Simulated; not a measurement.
# SiS2 (model cell, started as fluorite): the cell at rest

Wanted: the relaxed cell of SiS2 (model cell, started as fluorite).

Main program and level: unnamed code; DFT PBEsol, scalar-relativistic, plane waves, PAW.

The structure was built from a prototype and need not be the compound's stable phase.

## Step 1: The structure

It takes space group Fm-3m (No. 225, cubic). Conventional cell: a = 5.328 Å, b = 5.328 Å, c = 5.328 Å, α = 90.00°, β = 90.00°, γ = 90.00°. Nearest to Si lie 8 S at 2.31 Å. S has 4 Si at 2.31 Å nearest. Farther neighbours and most contacts between anions are not listed.

## Step 2: Probe on a coarse mesh

A quick single point on a coarse mesh tells whether the cell has a gap and how far it is from rest, which sets the k mesh and smearing that follow.

The input, input.yaml:

```yaml
crystal:
  lattice:
    - [0.0, 2.66413, 2.66413]
    - [2.66413, 0.0, 2.66413]
    - [2.66413, 2.66413, 0.0]
  atoms:
    - { symbol: Si, position: [0.0, 0.0, 0.0] }
    - { symbol: S, position: [0.25, 0.25, 0.25] }
    - { symbol: S, position: [0.75, 0.75, 0.75] }
kpoints:
  mp_grid: { grid: [6, 6, 6] }
hamiltonian:
  xc: pbesol
scf:
  occupations: { method: gaussian, width: 0.1 }
output:
  forces: true
  stress: true
  eigenvalues: true
```

Run with:

```console
> dft run input.yaml --threads 4 --pin off --max-ram 7168MiB --backend cpu --events-out ev --progress --plain --runs-dir out
```

Numbers of over 12 decimals in the logs are rounded to 6 here.

Output:

```text
Engine: dft, x86_64-unknown-linux-gnu
Pseudopotentials: kind: paw
Pseudopotential: Si, paw, valence charge 4, recommended cutoff 420 eV (normal), Si.paw
Pseudopotential: S, paw, valence charge 6, recommended cutoff 420 eV (normal), S.paw
Functional definition: PBEsol
  exchange = pbesol_x
  correlation = pbesol_c
Crystal: 3 atoms, lattice volume = 37.818 Å³
[...]
--- Band table (eV; the first three rows and the last of 16) ---
  k-point 0: bands = [... 4 lower, 6.9943, 9.9270, 9.9270, 9.9270, 13.3491, 14.1779, 14.1779, 14.1779]
  k-point 1: bands = [... 4 lower, 6.8589, 9.5900, 9.6337, 9.6337, 14.0776, 14.0776, 14.2338, 15.5484]
  k-point 2: bands = [... 4 lower, 6.7555, 8.7066, 8.7066, 9.3307, 15.3610, 15.6724, 15.6724, 19.5781]
  k-point 15: bands = [... 4 lower, 6.3251, 10.2933, 11.8114, 13.5969, 14.8086, 16.1166, 19.5602, 19.8976]
[key lines of the parts left out:]
SCF converged after 6 iterations
Free energy (F): -2389.383129 eV
Fermi energy:    13.294169 eV
P = ⅓ Tr σ = 38.9932 GPa (389.932 kbar)
```

The job ended after 0.17 s (4 threads of AMD EPYC 9R45, shared host; peak memory 0.33 GiB; 0.4 s of CPU time).

Numbers from this step:

- pressure: 38.99 GPa
- volume per atom: 12.61 Å³
- gap on the k-mesh: 0 eV

The coarse mesh shows no gap and a pressure of 39.0 GPa.

## Step 3: Coarse relaxation

The start is far from rest, so a relaxation with loose tolerances brings it close first.

input.yaml, as its differences from that of step 2:

```diff
@@ -19 +19,6 @@
   eigenvalues: true
+relax:
+  adjacent_minimum: "off"
+  f_tol: 0.05
+  max_steps: 80
+  cell: { stress_tol: 0.5 }
```

Output:

```text
[...]
Crystal: 3 atoms, lattice volume = 37.818 Å³
Basis set: ecut = 420 eV, 725 PW (Γ), exchange–correlation on 54×54×54 points (8 copies of the dense FFT grid, shifted against one another)
Bands: 12, of which v1, the nominal top of the filled ones, is band 8 counted from 1 (7 counted from 0)
Symmetry: 48 space group operations
[...]
k-points: 16 of 216
[...]
F+E_penalty+E_count = -2390.45272787 eV   max|allowed force component| = 1.881e-16 eV/Å   (the final SCF, on the basis selected at the relaxed cell)
  cell:  # Å, volume = 48.9978 Å³
    - [0, 2.904349, 2.904349]
    - [2.904349, 0, 2.904349]
    - [2.904349, 2.904349, 0]
  atoms:
    - { symbol: Si, position: [0, 0, 0] }
    - { symbol: S, position: [0.25, 0.25, 0.25] }
    - { symbol: S, position: [0.750000, 0.750000, 0.750000] }
[key lines of the parts left out:]
SCF converged after 5 iterations
Free energy (F): -2390.452728 eV
Fermi energy:    8.809312 eV
P = ⅓ Tr σ = 0.1619 GPa (1.619 kbar)
```

Elapsed: 0.72 s, on 4 threads; peak memory 0.37 GiB.

Step by step:

```tsv
step	energy less that of the first step (eV)	largest force component (eV/Å)	pressure (GPa)	volume (Å³)
1	0.0000	0.0000	38.99	37.82
2	-0.7770	0.0000	16.25	42.50
3	-1.0315	0.0000	4.59	46.61
4	-1.0624	0.0000	0.93	48.46
5	-1.0639	0.0000	0.01	49.00
6*	-1.0696	0.0000	0.16	49.00
```

Relaxation steps marked * repeat the geometry before them on a plane-wave basis chosen anew for their cell, so energy and pressure can jump there.

The run keeps the 48 symmetry operations that it works with, so distortions that break them were not tested.

```tsv
conventional cell, symmetrised	before	after	change
a (Å)	5.328	5.809	+9.0 %
b (Å)	5.328	5.809	+9.0 %
c (Å)	5.328	5.809	+9.0 %
volume (Å³/atom)	12.61	16.33	+29.6 %
```

Final coordinates:

```xyz
3
Lattice="0.0000 2.9043 2.9043 2.9043 0.0000 2.9043 2.9043 2.9043 0.0000" Properties=species:S:1:pos:R:3 pbc="T T T"
Si    0.0000    0.0000    0.0000
S     1.4522    1.4522    1.4522
S     4.3565    4.3565    4.3565
```

This step gave:

- pressure: 0.1619 GPa
- volume per atom: 16.33 Å³

In this step the volume went from 12.61 to 16.33 Å³/atom.

## Step 4: Relaxation

Harmonic phonons are second derivatives at a point where the forces vanish, and they are wanted at zero stress, so atoms and cell are relaxed first.

input.yaml, the sections that differ from step 3:

```yaml
crystal:
  lattice:
    - [0.0, 2.9043487638, 2.9043487638]
    - [2.9043487638, 0.0, 2.9043487638]
    - [2.9043487638, 2.9043487638, 0.0]
  atoms:
    - { symbol: Si, position: [0.0, 0.0, 0.0] }
    - { symbol: S, position: [0.25, 0.25, 0.25] }
    - { symbol: S, position: [0.75, 0.75, 0.75] }
kpoints:
  mp_grid: { grid: [12, 12, 12] }
relax:
  adjacent_minimum: "off"
  f_tol: 0.005
  max_steps: 80
  cell: { stress_tol: 0.05 }
# hamiltonian, scf, output: as in step 3
```

Output:

```text
[...]
Crystal: 3 atoms, lattice volume = 48.998 Å³
Basis set: ecut = 420 eV, 941 PW (Γ), exchange–correlation on 60×60×60 points (8 copies of the dense FFT grid, shifted against one another)
Bands: 12, of which v1, the nominal top of the filled ones, is band 8 counted from 1 (7 counted from 0)
[... 1 set-up line as in the run before ...]
[...]
k-points: 72 of 1728
[...]
SCF iter   1: F=—  HF=-2390.434613 eV  |F-HF|=—  |Δ(HF+E_count)|=         —  Δρ=6.15e-3  dr2=2.43e-2  ethr=1.77e-3  ⟨swp⟩=5.5  Hψ=5735  notcnv=0
[...]
SCF iter   6: F=-2390.427482 eV  HF=-2390.427482 eV  |F-HF|=6.53e-8  |Δ(HF+E_count)|=   2.96e-6  Δρ=9.32e-6  dr2=3.91e-8  ethr=6.25e-10  ⟨swp⟩=3.5  Hψ=4026  notcnv=0
SCF 1 converged in 6 iterations: F = -2390.427482 eV  dr2 = 3.91e-8
[...]
relax step   1: F+E_penalty+E_count = -2390.42748207 eV  Δ(F+E_penalty+E_count) = +0.000e0 eV  max|allowed force component| = 4.009e-17 eV/Å  Δτ_max = 0.0000 Å  P = +1.402 GPa  Ω = 48.998 Å³  (6 SCF iters, dr2 threshold 1.00e-7 eV, accepted)
Crystal: 3 atoms, lattice volume = 49.534 Å³
[...]
SCF iter   6: F=-2390.430536 eV  HF=-2390.430536 eV  |F-HF|=2.09e-10  |Δ(HF+E_count)|=   1.54e-8  Δρ=4.11e-7  dr2=6.42e-11  ethr=3.31e-11  ⟨swp⟩=1.2  Hψ=2639  notcnv=0
SCF 2 converged in 6 iterations: F = -2390.430536 eV  dr2 = 6.42e-11
relax step   2: F+E_penalty+E_count = -2390.43053560 eV  Δ(F+E_penalty+E_count) = -3.054e-3 eV  max|allowed force component| = 1.234e-16 eV/Å  Δτ_max = 0.0000 Å  P = +0.458 GPa  Ω = 49.534 Å³  energy of the carried Pulay correction = -4.643e-5 eV  (6 SCF iters, dr2 threshold 3.00e-7 eV, accepted)
Crystal: 3 atoms, lattice volume = 49.799 Å³
[...]
SCF iter   6: F=-2390.430900 eV  HF=-2390.430900 eV  |F-HF|=5.78e-11  |Δ(HF+E_count)|=   3.88e-9  Δρ=2.11e-7  dr2=1.72e-11  ethr=8.25e-12  ⟨swp⟩=1.0  Hψ=2570  notcnv=0
SCF 3 converged in 6 iterations: F = -2390.430900 eV  dr2 = 1.72e-11
relax step   3: F+E_penalty+E_count = -2390.43089967 eV  Δ(F+E_penalty+E_count) = -3.641e-4 eV  max|allowed force component| = 2.282e-16 eV/Å  Δτ_max = 0.0000 Å  P = +0.011 GPa  Ω = 49.799 Å³  energy of the carried Pulay correction = -6.918e-5 eV  (6 SCF iters, dr2 threshold 3.00e-7 eV, accepted)
[...]
SCF iter   1: F=—  HF=-2390.430976 eV  |F-HF|=—  |Δ(HF+E_count)|=         —  Δρ=6.95e-6  dr2=2.34e-9  ethr=2.62e-7  ⟨swp⟩=3.2  Hψ=8319  notcnv=0
eigensolver tolerance schedule: the retry pair's looser diagonalisation over-reported the residual by 17959.58 of it (diagonalisation noise at an unbounded share of the residual, at the tolerance the schedule requests for it); recorded, not acted on — ethr = c·dr2/N_el stays at c = 1.0e-1
SCF iter   2: F=—  HF=-2390.430974 eV  |F-HF|=—  |Δ(HF+E_count)|=   1.98e-6  Δρ=3.63e-6  dr2=5.51e-10  ethr=1.46e-11  ⟨swp⟩=2.9  Hψ=1690  notcnv=0
[...]
SCF iter   7: F=-2390.430974 eV  HF=-2390.430974 eV  |F-HF|=4.55e-13  |Δ(HF+E_count)|=  4.55e-13  Δρ=8.60e-10  dr2=4.71e-16  ethr=1.00e-12  ⟨swp⟩=2.2  Hψ=2611  notcnv=0
SCF 4 converged in 7 iterations: F = -2390.430974 eV  dr2 = 4.71e-16
relax step   4: F+E_penalty+E_count = -2390.43097441 eV  Δ(F+E_penalty+E_count) = -7.474e-5 eV  max|allowed force component| = 2.405e-16 eV/Å  Δτ_max = 0.0000 Å  P = +0.014 GPa  Ω = 49.799 Å³  stress off target by 1.40e-2 GPa  SCF on the basis re-selected at this cell (its energy is not comparable with the rows above)  (7 SCF iters)
[...]
SCF converged after 7 iterations
Free energy (F): -2390.430974 eV
[...]
Internal energy: -2390.420345 eV  (E = F + TS)
E sigma→0 (E₀):  -2390.425660 eV
Entropy (-TS):   -0.010629 eV (-3.543 meV/atom)
Fermi energy:    8.570173 eV
[...]
--- Stress (GPa, compression-positive) ---
        0.014043      -0.000000      -0.000000
       -0.000000       0.014043      -0.000000
       -0.000000       0.000000       0.014043
  P = ⅓ Tr σ = 0.0140 GPa (0.140 kbar)
--- Band table (eV; the first three rows and the last of 72) ---
  k-point 0: bands = [... 4 lower, 4.1309, 6.2932, 6.2932, 6.2932, 6.4129, 10.1729, 10.1729, 10.1729]
  k-point 1: bands = [... 4 lower, 4.0989, 5.4093, 6.2473, 6.2473, 7.6638, 10.1883, 10.1883, 10.2118]
  k-point 2: bands = [... 4 lower, 4.0261, 5.0991, 6.0841, 6.0841, 8.9092, 10.3676, 10.3676, 10.5677]
  k-point 71: bands = [... 4 lower, 4.7242, 4.7242, 8.5383, 8.9488, 9.4524, 11.0319, 13.9883, 13.9883]
--- Relaxed structure (3 steps of the walk, 3 accepted, 1 SCFs on fresh bases) ---
[...]
cell:  # Å, volume = 49.7993 Å³
    - [0, 2.920100, 2.920100]
    - [2.920100, 0, 2.920100]
    - [2.920100, 2.920100, 0]
  atoms:
    - { symbol: Si, position: [0, 0, 0] }
    - { symbol: S, position: [0.25, 0.25, 0.25] }
    - { symbol: S, position: [0.750000, 0.750000, 0.750000] }
```

Run time: 1.2 s. Hardware: 4 threads; peak memory 0.44 GiB.

Relaxation path:

```tsv
step	energy less that of the first step (eV)	largest force component (eV/Å)	pressure (GPa)	volume (Å³)
1	0.0000	0.0000	1.40	49.00
2	-0.0031	0.0000	0.46	49.53
3	-0.0034	0.0000	0.01	49.80
4*	-0.0035	0.0000	0.01	49.80
```

Relaxation steps marked * repeat the geometry before them on a plane-wave basis chosen anew for their cell, so energy and pressure can jump there.

Forces are held to the 48 operations that the run works with; a distortion that breaks them can't arise in this run.

```tsv
conventional cell, symmetrised	before	after	change
a (Å)	5.809	5.840	+0.5 %
b (Å)	5.809	5.840	+0.5 %
c (Å)	5.809	5.840	+0.5 %
volume (Å³/atom)	16.33	16.60	+1.6 %
```

Final coordinates:

```xyz
3
Lattice="0.0000 2.9201 2.9201 2.9201 0.0000 2.9201 2.9201 2.9201 0.0000" Properties=species:S:1:pos:R:3 pbc="T T T"
Si    0.0000    0.0000    0.0000
S     1.4601    1.4601    1.4601
S     4.3802    4.3802    4.3802
```

Numbers from this step:

```yaml
pressure: 0.01404 GPa
volume_per_atom: 16.60 Å³
```

In this step the volume went from 16.33 to 16.60 Å³/atom.

## Step 5: Tight relaxation

Phonons need a cell at rest on their own settings, so the relaxation is repeated with tight tolerances on forces and stress on the k mesh and occupations of the first response run.

input.yaml, the sections that differ from step 4:

```yaml
crystal:
  lattice:
    - [0.0, 2.9201004363, 2.9201004363]
    - [2.9201004363, 0.0, 2.9201004363]
    - [2.9201004363, 2.9201004363, 0.0]
  atoms:
    - { symbol: Si, position: [0.0, 0.0, 0.0] }
    - { symbol: S, position: [0.25, 0.25, 0.25] }
    - { symbol: S, position: [0.75, 0.75, 0.75] }
scf:
  occupations: { method: methfessel_paxton, width: 0.15 }
relax:
  adjacent_minimum: "off"
  f_tol: 0.001
  max_steps: 60
  cell: { stress_tol: 0.01 }
# kpoints, hamiltonian, output: as in step 4
```

Output:

```text
[...]
Crystal: 3 atoms, lattice volume = 49.799 Å³
Basis set: ecut = 420 eV, 941 PW (Γ), exchange–correlation on 60×60×60 points (8 copies of the dense FFT grid, shifted against one another)
Bands: 12, of which v1, the nominal top of the filled ones, is band 8 counted from 1 (7 counted from 0)
[... 1 set-up line as in the run before ...]
[...]
k-points: 72 of 1728
[...]
--- Relaxed structure (1 steps of the walk, 1 accepted, 1 SCFs on fresh bases) ---
[...]
cell:  # Å, volume = 49.7993 Å³
    - [0.0, 2.9201004363, 2.9201004363]
    - [2.9201004363, 0.0, 2.9201004363]
    - [2.9201004363, 2.9201004363, 0.0]
  atoms:
    - { symbol: Si, position: [0.0, 0.0, 0.0] }
    - { symbol: S, position: [0.25, 0.25, 0.25] }
    - { symbol: S, position: [0.750000, 0.750000, 0.750000] }
[key lines of the parts left out:]
SCF converged after 6 iterations
Free energy (F): -2390.425825 eV
Fermi energy:    8.569182 eV
P = ⅓ Tr σ = -0.0022 GPa (-0.022 kbar)
```

Wall time 0.68 s (4 threads); peak memory 0.43 GiB; 2.2 s of CPU time.

Little changed from the start: no atom moved by 0.005 Å and no cell edge by 0.1 %.

This step gave:

* pressure: -0.002203 GPa

The forces vanish by symmetry and the pressure is -0.002 GPa, within the tolerances set. The cell now holds 16.60 Å³/atom.

## Step 6: Outcome

```yaml
space_group_after_relaxation_within_0p01_a: Fm-3m
lattice_constant_a: 5.840 Å
lattice_constant_b: 5.840 Å
lattice_constant_c: 5.840 Å
volume_per_atom: 16.6 Å³
```

What this shows: The forces vanish by symmetry and the pressure is -0.002 GPa, within the tolerances set. The cell now holds 16.60 Å³/atom. The relaxation keeps the symmetry of its start, so it says nothing on stability against lower symmetry. The starting cell was built on a prototype and not taken from a measurement, so the phase need not exist.

[Logs are printed without paths, hosts, clocks, repeated set-up lines and the standing remarks that a program may print on its own settings, such as how far it seeks lower states.]

[Hosts, paths, dates, database ids (printed as entryN), source tags and the programs' standing remarks are cut or masked in the printed files.]
